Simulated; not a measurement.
# (GaN)2(MgO)2 [0001] superlattice, started as wurtzite: phonons and vibrational spectra, part 2 of 4

How does (GaN)2(MgO)2 [0001] superlattice, started as wurtzite vibrate, and is this structure a minimum?

DFT LDA, scalar-relativistic, plane waves, PAW.

So far: The structure; Coarse relaxation; Relaxation. The relaxed cell has a = 3.399, c = 8.727 Å (conventional setting).

The structure was built from a prototype and need not be the compound's stable phase.

## (4) Tight relaxation

Phonons need a cell at rest on their own settings, so the relaxation is repeated with tight tolerances on forces and stress, using the mesh and the filling of the phonon run that follows.

Contents of input.yaml:

```yaml
crystal:
  lattice:
    - [3.3994338912, 0.0, 0.0]
    - [-1.6997169456, 2.9439961082, 0.0]
    - [0.0, 0.0, 8.7266781839]
  atoms:
    - { symbol: Ga, position: [0.3333333333, 0.6666666667, -0.0320788298] }
    - { symbol: Ga, position: [0.6666666667, 0.3333333333, 0.2510653617] }
    - { symbol: Mg, position: [0.3333333333, 0.6666666667, 0.4817310982] }
    - { symbol: Mg, position: [0.6666666667, 0.3333333333, 0.7080376914] }
    - { symbol: "N", position: [0.3333333333, 0.6666666667, 0.1885855205] }
    - { symbol: "N", position: [0.6666666667, 0.3333333333, 0.4689862483] }
    - { symbol: O, position: [0.3333333333, 0.6666666667, 0.7384039191] }
    - { symbol: O, position: [0.6666666667, 0.3333333333, 0.9452689907] }
kpoints:
  mp_grid: { grid: [9, 9, 4] }
hamiltonian:
  xc: lda
scf:
  occupations: { method: fixed }
output:
  forces: true
  stress: true
  eigenvalues: true
  write_density: true
  write_potential: true
  elf: true
  volumetric_format: npy
relax:
  adjacent_minimum: "off"
  f_tol: 0.001
  max_steps: 60
  cell: { stress_tol: 0.01 }
```

The run is started by

```
$ dft run input.yaml --threads 4 --pin off --max-ram 14336MiB --backend cpu --events-out ev --progress --plain --runs-dir out
```

Numbers of over 12 decimals in the logs are rounded to 6 here.

The log of the run:

```text
[...]
Crystal: 8 atoms, lattice volume = 87.336 Å³
Basis set: ecut = 420 eV, 1709 PW (Γ)
Bands: 42, of which v1, the nominal top of the filled ones, is band 34 counted from 1 (33 counted from 0)
Symmetry: 6 space group operations
[...]
k-points: 43 of 324 (time reversal used)
[...]
atoms:
    - { symbol: Ga, position: [0.333333, 0.666667, -0.032081] }
    - { symbol: Ga, position: [0.666667, 0.333333, 0.251056] }
    - { symbol: Mg, position: [0.333333, 0.666667, 0.481711] }
    - { symbol: Mg, position: [0.666667, 0.333333, 0.708073] }
    - { symbol: N, position: [0.333333, 0.666667, 0.188581] }
    - { symbol: N, position: [0.666667, 0.333333, 0.468968] }
    - { symbol: O, position: [0.333333, 0.666667, 0.738417] }
    - { symbol: O, position: [0.666667, 0.333333, 0.945273] }
[key lines of the parts left out:]
SCF converged after 5 iterations
Free energy (F): -13081.556500 eV
Fermi energy:    8.724967 eV
P = ⅓ Tr σ = -0.0005 GPa (-0.005 kbar)
```

Run time: 13 s. Hardware: 4 threads of Arm Neoverse V2, shared host; peak memory 0.46 GiB.

Little changed from the start: no atom moved by 0.005 Å and no cell edge by 0.1 %.

This step gave:

```yaml
pressure: -4.59e-4 GPa
direct_gap_on_mesh: 1.253 eV
```

ELF in the ac plane at fractional y = 0.333, with atoms of Ga and Mg and N and O within 0.2 Å of it. It is the smooth field of the valence electrons, not physical close to the nuclei.

Ten even steps from '_' (0.01) to '@' (0.84), each cell a mean:
```
::........::--**@@@@##++**%%@@%%++
::..........--##@@@@##++**%%@@%%**
............::==##@@@@@@@@@@@@**--
__..............--++######**++::..
::--======--..______........______
==**######++--____::======--::____
--########**::__::==--::::====..__
::==++**++==..__..====--====--____
....::::::....____..::::::....____
....______..::--==============--::
==..______::==##%%@@@@@@@@@@@@%%##
++..______::**@@@@@@%%****%%@@@@%%
++..______::**@@@@%%==....**@@@@@@
++..______::**%%@@@@##****%%@@@@%%
--..______::==**####%%%%%%%%##**++
::..______..::------------------::
::::::::::::::::::....____..::::::
::====++====::::..____....__..::::
==****##**++--::::..________..::::
++****##****==--::::......::::::--
--==++++++==--::................::
..::------::....__............__..
................::==******++==::..
............::==##@@@@@@@@@@%%**--
```
Columns run along a (3.4 Å), rows up along c (8.7 Å). Atoms in or near the plane, at fractional coordinates: Ga at (0.67, 0.25), Mg at (0.67, 0.71), N at (0.67, 0.47), O at (0.67, 0.95).

Valence density in the ac plane at fractional y = 0.333, with atoms of Ga and Mg and N and O within 0.2 Å of it. It is the smooth field of the valence electrons, not physical close to the nuclei.

Ten steps, logarithmic in the rise over the least value, from '_' (0 e/Å³) to '@' (39 e/Å³), each cell a mean:
```
..__________....--==++****++==::..
____________....--==++****++==::..
______________....--======--::..__
__________________....::......____
____________________........______
____......________::++****==::____
____......______::++%%@@%%##==..__
________________..==##%%##**--..__
__________________..::----::..____
____________________........______
________________..::::::::::....__
______________..::--========--::..
____________....--====++++==--::..
______________..::--========--::..
______________....::::::::::....__
________________....::::::::....__
______________..::--++****==::..__
______________..::++%%@@@@##==::..
................::==##%%%%**--::..
__..........__....::------::....__
__________________________________
__________________________________
__________________..........______
______________....::--====--::..__
```
Columns run along a (3.4 Å), rows up along c (8.7 Å). Atoms in or near the plane, at fractional coordinates: Ga at (0.67, 0.25), Mg at (0.67, 0.71), N at (0.67, 0.47), O at (0.67, 0.95).

Electrostatic potential energy in the ac plane at fractional y = 0.333, with atoms of Ga and Mg and N and O within 0.2 Å of it. With pseudopotentials it is smooth inside the atoms' cores, unlike the true potential.

Ten even steps from '_' (-49 eV) to '@' (12 eV), each cell a mean:
```
@@%%%%%%%%%%@@@@##==::....::++%%@@
@@%%%%%%%%@@@@@@##==::__..::++%%@@
@@@@@@@@@@@@@@@@@@##++++++**%%@@@@
@@@@@@@@@@@@@@@@@@@@@@%%@@@@@@@@@@
@@@@@@@@@@@@@@@@@@%%######%%%%@@@@
@@@@@@@@@@@@@@%%##++::....--**%%@@
@@@@@@@@@@@@@@%%++..________--**%%
@@@@@@@@@@@@@@%%**--______..==##%%
@@@@@@@@@@@@@@@@%%##++++++**##%%@@
@@@@@@@@@@@@@@@@@@@@@@%%%%@@@@@@@@
@@@@@@@@@@@@@@@@@@@@%%####%%@@@@@@
@@@@@@@@@@@@@@@@%%**--....--##@@@@
@@@@@@@@@@@@@@@@##--________==%%@@
@@@@@@@@@@@@@@@@%%**--..::==##@@@@
@@@@@@@@@@@@@@@@@@@@%%####%%@@@@@@
@@@@@@@@@@@@@@@@%%####****##%%%%@@
@@@@@@@@@@@@@@%%****++++++++**##%%
@@@@@@@@@@@@%%##++++******++++**##
@@@@@@@@@@@@@@##**++++****++++**%%
@@@@@@@@@@@@@@%%##**********##%%@@
@@@@@@@@@@@@@@@@@@%%%%%%%%%%@@@@@@
@@@@@@@@@@@@@@@@@@@@@@@@@@@@@@@@@@
@@@@@@@@@@@@@@@@@@@@@@@@@@@@@@@@@@
@@%%%%%%%%@@@@@@@@%%**++++##%%@@@@
```
Columns run along a (3.4 Å; values clipped at the 3rd and 97th percentile), rows up along c (8.7 Å). Atoms in or near the plane, at fractional coordinates: Ga at (0.67, 0.25), Mg at (0.67, 0.71), N at (0.67, 0.47), O at (0.67, 0.95).

The largest force component left is 0.35 meV/Å and the pressure is 0.000 GPa, within the tolerances set. The cell now holds 10.92 Å³/atom.

(Part 2 of 4 ends here.)

[Logs are printed without paths, hosts, clocks, repeated set-up lines and the standing remarks that a program may print on its own settings, such as how far it seeks lower states.]

[Hosts, paths, dates, database ids (printed as entryN), source tags and the programs' standing remarks are cut or masked in the printed files.]
